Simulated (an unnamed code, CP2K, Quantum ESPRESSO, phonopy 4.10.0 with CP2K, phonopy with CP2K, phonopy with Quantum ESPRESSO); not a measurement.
# CeSnS3 (Pm-3m): zone-centre modes from displaced atoms, part 2 of 2

Aim: the zone-centre modes of CeSnS3 (Pm-3m) from the forces on displaced atoms, in more than one program.

Quantum ESPRESSO 7.5; DFT PBE, scalar-relativistic, plane waves, PseudoDojo norm-conserving, 4f in core pseudopotentials (first level; the others are named where they enter).

So far. Step 5 (Force constants by phonopy, Quantum ESPRESSO PBE (own …): The lowest optical mode at Γ is imaginary, 139i cm⁻¹. Step 6 (Displaced cells, CP2K GFN1-xTB): The largest force components lie between 0.13 and 0.20 eV/Å.

The structure was built from a prototype and need not be the compound's stable phase.

**7. From forces to phonons, CP2K GFN1-xTB**

Level of this step: GFN1-xTB tight binding, periodic (phonopy 4.10.0 with CP2K).

Input file phonons.py:

```python
import numpy as np
import phonopy

ph = phonopy.load('phonopy_disp.yaml', produce_fc=False, is_nac=False)
f = np.load('forces.npy')
ph.forces = f - f.mean(axis=1, keepdims=True)
ph.produce_force_constants()
ph.symmetrize_force_constants()
ph.run_qpoints([[0, 0, 0]])
print('THz', np.round(ph.qpoints.frequencies[0], 3))
ph.set_irreps([0, 0, 0], degeneracy_tolerance=0.05)
ph.show_irreps()
```

The run is started by

```sh
$ python phonons.py
```

What it wrote:

```text
THz [-6.173 -6.173 -6.173 -4.764 -4.764 -4.764 -0.     0.     0.     2.674
  2.674  2.674  7.263  7.263  7.263]

-------------------------------
  Irreducible representations
-------------------------------
q-point: [0. 0. 0.]
Point group: m-3m
Point group at q-point: m-3m

Original rotation matrices:

     1         2         3         4         5         6
 --------  --------  --------  --------  --------  --------
  1  0  0  -1  0  0   0 -1  0   0  1  0  -1  0  0   1  0  0
  0  1  0   0 -1  0   1  0  0  -1  0  0   0 -1  0   0  1  0
  0  0  1   0  0 -1   0  0  1   0  0 -1   0  0  1   0  0 -1

     7         8         9        10        11        12
 --------  --------  --------  --------  --------  --------
  0  1  0   0 -1  0   1  0  0  -1  0  0   0 -1  0   0  1  0
 -1  0  0   1  0  0   0 -1  0   0  1  0  -1  0  0   1  0  0
  0  0  1   0  0 -1   0  0 -1   0  0  1   0  0 -1   0  0  1

    13        14        15        16        17        18
 --------  --------  --------  --------  --------  --------
 -1  0  0   1  0  0   0  1  0   0 -1  0   0  0  1   0  0 -1
  0  1  0   0 -1  0   1  0  0  -1  0  0   1  0  0  -1  0  0
  0  0 -1   0  0  1   0  0 -1   0  0  1   0  1  0   0 -1  0

    19        20        21        22        23        24
 --------  --------  --------  --------  --------  --------
  0  0  1   0  0 -1   0  0  1   0  0 -1   0  0  1   0  0 -1
  0 -1  0   0  1  0  -1  0  0   1  0  0   0  1  0   0 -1  0
  1  0  0  -1  0  0   0 -1  0   0  1  0  -1  0  0   1  0  0

    25        26        27        28        29        30
 --------  --------  --------  --------  --------  --------
  0  0 -1   0  0  1   0  0 -1   0  0  1   0  0 -1   0  0  1
  1  0  0  -1  0  0   0 -1  0   0  1  0  -1  0  0   1  0  0
  0 -1  0   0  1  0  -1  0  0   1  0  0   0  1  0   0 -1  0

    31        32        33        34        35        36
 --------  --------  --------  --------  --------  --------
  0  0 -1   0  0  1   0  1  0   0 -1  0   1  0  0  -1  0  0
[...]
37        38        39        40        41        42
 --------  --------  --------  --------  --------  --------
[...]
43        44        45        46        47        48
 --------  --------  --------  --------  --------  --------
[...]
Transformation matrix:

 1.000  0.000  0.000
 0.000  1.000  0.000
 0.000  0.000  1.000

Rotation matrices after transformation matrix:

     E         i        C4        S4       C4^2       sgh
 --------  --------  --------  --------  --------  --------
[...]
C4        S4       C4^2       sgh       C2        sgd
 --------  --------  --------  --------  --------  --------
[...]
C4^2       sgh       C2        sgd       C3        S6
 --------  --------  --------  --------  --------  --------
[...]
C2        sgd       C3        S6        C4        S4
 --------  --------  --------  --------  --------  --------
[...]
C3        S6        C2        sgd       C3        S6
 --------  --------  --------  --------  --------  --------
[...]
C4        S4        C3        S6        C4        S4
 --------  --------  --------  --------  --------  --------
[...]
0  1  0   0 -1  0   0  0  1   0  0 -1   0  0  1   0  0 -1
  1  0  0  -1  0  0   1  0  0  -1  0  0   0 -1  0   0  1  0

    C3        S6        C2        sgd       C3        S6
 --------  --------  --------  --------  --------  --------
  0 -1  0   0  1  0  -1  0  0   1  0  0   0 -1  0   0  1  0
  0  0  1   0  0 -1   0  0  1   0  0 -1   0  0 -1   0  0  1
 -1  0  0   1  0  0   0  1  0   0 -1  0   1  0  0  -1  0  0

    C2        sgd       C3        S6        C4        S4
 --------  --------  --------  --------  --------  --------
 -1  0  0   1  0  0   0  1  0   0 -1  0   1  0  0  -1  0  0
  0  0 -1   0  0  1   0  0 -1   0  0  1   0  0 -1   0  0  1
  0 -1  0   0  1  0  -1  0  0   1  0  0   0  1  0   0 -1  0

Character table:

  1 (  -6.173): T1u
    ( 3,   0.0) ( 3, 180.0) ( 1,   0.0) ( 1, 180.0) ( 1, 180.0) ( 1,   0.0)
    ( 1,   0.0) ( 1, 180.0) ( 1, 180.0) ( 1,   0.0) ( 1, 180.0) ( 1,   0.0)
    ( 1, 180.0) ( 1,   0.0) ( 1, 180.0) ( 1,   0.0) ( 0,   0.0) ( 0,   0.0)
    ( 1, 180.0) ( 1,   0.0) ( 0,   0.0) ( 0,   0.0) ( 1,   0.0) ( 1, 180.0)
    ( 0,   0.0) ( 0,   0.0) ( 1, 180.0) ( 1,   0.0) ( 0,   0.0) ( 0,   0.0)
    ( 1,   0.0) ( 1, 180.0) ( 0,   0.0) ( 0,   0.0) ( 1,   0.0) ( 1, 180.0)
    ( 0,   0.0) ( 0,   0.0) ( 1, 180.0) ( 1,   0.0) ( 0,   0.0) ( 0,   0.0)
    ( 1, 180.0) ( 1,   0.0) ( 0,   0.0) ( 0,   0.0) ( 1,   0.0) ( 1, 180.0)

  4 (  -4.764): T2u
    ( 3,   0.0) ( 3, 180.0) ( 1, 180.0) ( 1,   0.0) ( 1, 180.0) ( 1,   0.0)
    ( 1, 180.0) ( 1,   0.0) ( 1, 180.0) ( 1,   0.0) ( 1,   0.0) ( 1, 180.0)
    ( 1, 180.0) ( 1,   0.0) ( 1,   0.0) ( 1, 180.0) ( 0,   0.0) ( 0,   0.0)
    ( 1,   0.0) ( 1, 180.0) ( 0,   0.0) ( 0,   0.0) ( 1, 180.0) ( 1,   0.0)
    ( 0,   0.0) ( 0,   0.0) ( 1,   0.0) ( 1, 180.0) ( 0,   0.0) ( 0,   0.0)
    ( 1, 180.0) ( 1,   0.0) ( 0,   0.0) ( 0,   0.0) ( 1, 180.0) ( 1,   0.0)
    ( 0,   0.0) ( 0,   0.0) ( 1,   0.0) ( 1, 180.0) ( 0,   0.0) ( 0,   0.0)
    ( 1,   0.0) ( 1, 180.0) ( 0,   0.0) ( 0,   0.0) ( 1, 180.0) ( 1,   0.0)

  7 (  -0.000): T1u
[...]
10 (   2.674): T1u
[...]
13 (   7.263): T1u
    ( 3,   0.0) ( 3, 180.0) ( 1,   0.0) ( 1, 180.0) ( 1, 180.0) ( 1,   0.0)
    ( 1,   0.0) ( 1, 180.0) ( 1, 180.0) ( 1,   0.0) ( 1, 180.0) ( 1,   0.0)
    ( 1, 180.0) ( 1,   0.0) ( 1, 180.0) ( 1,   0.0) ( 0,   0.0) ( 0,   0.0)
    ( 1, 180.0) ( 1,   0.0) ( 0,   0.0) ( 0,   0.0) ( 1,   0.0) ( 1, 180.0)
    ( 0,   0.0) ( 0,   0.0) ( 1, 180.0) ( 1,   0.0) ( 0,   0.0) ( 0,   0.0)
    ( 1,   0.0) ( 1, 180.0) ( 0,   0.0) ( 0,   0.0) ( 1,   0.0) ( 1, 180.0)
    ( 0,   0.0) ( 0,   0.0) ( 1, 180.0) ( 1,   0.0) ( 0,   0.0) ( 0,   0.0)
    ( 1, 180.0) ( 1,   0.0) ( 0,   0.0) ( 0,   0.0) ( 1,   0.0) ( 1, 180.0)
```

Numbers from this step:

```yaml
highest_optical_zone_centre_mode_no_lo_to_term: 242.3 cm⁻¹
lowest_optical_zone_centre_mode: -205.9 cm⁻¹
```

No LO-TO term; unit eigenvectors of the mass-weighted matrix. Modes at Γ, with each element's share of the kinetic energy (negative means imaginary):

| mode | frequency (cm⁻¹) | symmetry | Sn % | Ce % | S % |
| --- | --- | --- | --- | --- | --- |
| 1 | -205.9 | T1u | 40 | 0 | 59 |
| 2 | -205.9 | T1u | 40 | 0 | 59 |
| 3 | -205.9 | T1u | 40 | 0 | 59 |
| 4 | -158.9 | T2u | 0 | 0 | 100 |
| 5 | -158.9 | T2u | 0 | 0 | 100 |
| 6 | -158.9 | T2u | 0 | 0 | 100 |
| 7 | 0.0 | T1u | 33 | 39 | 27 |
| 8 | 0.0 | T1u | 33 | 39 | 27 |
| 9 | 0.0 | T1u | 33 | 39 | 27 |
| 10 | 89.2 | T1u | 26 | 50 | 24 |
| 11 | 89.2 | T1u | 26 | 50 | 24 |
| 12 | 89.2 | T1u | 26 | 50 | 24 |
| 13 | 242.3 | T1u | 0 | 11 | 89 |
| 14 | 242.3 | T1u | 0 | 11 | 89 |
| 15 | 242.3 | T1u | 0 | 11 | 89 |

Displacements in mode 2 (-205.9 cm⁻¹), the largest set to 1:
```
Sn1  0.00 -0.05  0.61
Ce2  0.00  0.00 -0.03
S3   0.00  0.08 -0.11
S4   0.00  0.01 -1.00
S5   0.00  0.08 -1.00
```

Displacements in mode 6 (-158.9 cm⁻¹), the largest set to 1:
```
Sn1  0.00  0.00  0.00
Ce2  0.00  0.00  0.00
S3   0.02  1.00  0.00
S4  -0.02  0.00  0.24
S5   0.00 -1.00 -0.24
```

The highest optical mode goes from 334 cm⁻¹ in the first level to 242 cm⁻¹ in the same cell, which was relaxed with PBE and not with GFN1-xTB.

**8. The two compared: Quantum ESPRESSO PBE PseudoDojo 64 (own cell) and CP2K GFN1-xTB**

Both runs label their modes, so like is set beside like.

Worked out from the results:

```
root-mean-square difference : 81.43 cm⁻¹
largest difference          : 112.2 cm⁻¹
```

Optical modes, paired by symmetry label. Frequencies side by side, by row:

| q (reciprocal lattice) | mode | Quantum ESPRESSO PBE PseudoDojo 64 (own cell) (cm⁻¹) | CP2K GFN1-xTB (cm⁻¹) |
| --- | --- | --- | --- |
| 0 0 0 | 1 | -139.3 | -205.9 |
| 0 0 0 | 2 | -139.3 | -205.9 |
| 0 0 0 | 3 | -139.3 | -205.9 |
| 0 0 0 | 4 | -127 | -158.9 |
| 0 0 0 | 5 | -127 | -158.9 |
| 0 0 0 | 6 | -127 | -158.9 |
| 0 0 0 | 7 | -23 | 89.19 |
| 0 0 0 | 8 | -23 | 89.19 |
| 0 0 0 | 9 | -23 | 89.19 |
| 0 0 0 | 13 | 334.4 | 242.3 |
| 0 0 0 | 14 | 334.4 | 242.3 |
| 0 0 0 | 15 | 334.4 | 242.3 |

The largest difference on the solved modes is 112.2 cm⁻¹, 34 % of the first level's highest frequency, on a mode that goes from 23i to 89 cm⁻¹.

**9. All levels side by side**

Results are set side by side.

Optical modes at the zone centre, no LO-TO term. Levels:

| level | volume (Å³/atom) | highest (cm⁻¹) | median (cm⁻¹) | lowest optical (cm⁻¹) | imaginary modes |
| --- | --- | --- | --- | --- | --- |
| Quantum ESPRESSO PBE PseudoDojo 64 (own cell) | 33.03 | 334.4 | -75 | -139.3 | 9 |
| CP2K GFN1-xTB | 33.03 | 242.3 | -34.9 | -205.9 | 6 |

The highest mode spans 242.3 to 334.4 cm⁻¹ over the rows.

**10. Outcome**

| Item | Value |
| --- | --- |
| space group after relaxation | Pm-3m |
| highest and lowest optical mode, Quantum ESPRESSO PBE PseudoDojo 64 (own cell) | 334 and -139 cm⁻¹ |
| highest and lowest optical mode, CP2K GFN1-xTB | 242 and -206 cm⁻¹ |
| highest optical zone-centre mode (no LO-TO term) (first level) | 334.4 cm⁻¹ |

**Reading.** With Quantum ESPRESSO PBE the optical modes of CeSnS3 at the zone centre run from 139i to 334 cm⁻¹, so the structure is a saddle point at this level. In the first level's cell, CP2K GFN1-xTB misses Quantum ESPRESSO PBE PseudoDojo 64 by 24 % of its highest frequency (root mean square). Imaginary modes count as negative numbers here; near zero a small change of the force constants moves a frequency far, so these shares overstate differences in soft modes and another measure could rank the levels otherwise. Every level has imaginary modes at the zone centre, so this structure is a saddle point. Fitted and semiempirical models are trusted only near the systems that they were fitted to. These are harmonic frequencies at zero temperature: anharmonic shifts and linewidths and thermal expansion are left out. Spin-orbit coupling is left out, which can matter for the heavy elements here. In a metal the frequencies hang on the k mesh and the smearing, most of all near Kohn anomalies. The 4f electrons are frozen in the core as for a trivalent ion, so their moments and any magnetic order are left out. The structure is a hypothetical one, built on a prototype. The electrons are smeared by 0.0999611 eV in the forces, which acts like an electron temperature; in a metal or semimetal, modes can move by several per cent with it and with the k mesh.

Measured cost of this study's runs, whether or not they are used above (CeSnS3, 5 atoms), on 4 threads of Arm Neoverse V1, shared host:

| program | run | level | k-mesh | cutoff | supercell | wall time |
| --- | --- | --- | --- | --- | --- | --- |
| unnamed code | SCF | PBE | 4×4×4 | 979.6 eV | – | 4.1 s |

[Host names and launcher messages were left out of these logs when they were recorded.]

[Logs are printed without paths, hosts, clocks, repeated set-up lines and the standing remarks that a program may print on its own settings, such as how far it seeks lower states.]

[Hosts, paths, dates, database ids (printed as entryN), source tags and the programs' standing remarks are cut or masked in the printed files.]
